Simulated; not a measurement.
Entries from a set of simulations; values are calculated unless marked as measured.

### How Mg(0001) screens a field

The cell holds 6 atoms: 6 Mg. Its edges and angles: a = 3.210 Å, b = 3.210 Å, c = 31.033 Å, α = 90.0°, β = 90.0°, γ = 60.0°. Vacuum lies along c.

| Item | Value |
| --- | --- |
| method | plane-wave DFT, r2SCAN, built-in PAW (and 1 further level or step) |
| program | unnamed code |
| settings of one run | cutoff 500 eV, 18×18×1 k-mesh, smearing width 0.1 eV, metal Mg, face 0001, 6 layers |
| cost | 8 runs, 1.7 min in all on 4 threads of Intel Xeon Platinum 8488C (Sapphire Rapids), shared host (the runs of this entry) |
| notes | The program’s warnings: xc potential rough in thin density. The atoms are held at bulk positions with the tabulated experimental lattice constant. |
| work function | 3.82 eV |
| image plane, upper face | 1.87 Å |
| induced electrons on the upper face over ε₀E | -1.01 |
| equivalent conductor thickness p/(ε₀AE) | 16.9 Å |
| inner field over outer field | 4.8e-4 |

The induced charge has its centre 1.87 Å outside the outermost atoms; this is the plane from which a capacitor's gap or an image potential counts. The equivalent conductor thickness exceeds the distance between the outer atoms by 3.85 Å, about the sum of the two image-plane distances.

[Hosts, paths, dates, database ids (printed as entryN), source tags and the programs' standing remarks are cut or masked in the printed files.]

[Maps of the electrostatic potential energy from the program leave out the sawtooth potential of an applied field or a dipole correction, so their vacuum need not be flat; planar profiles and work functions include it.]
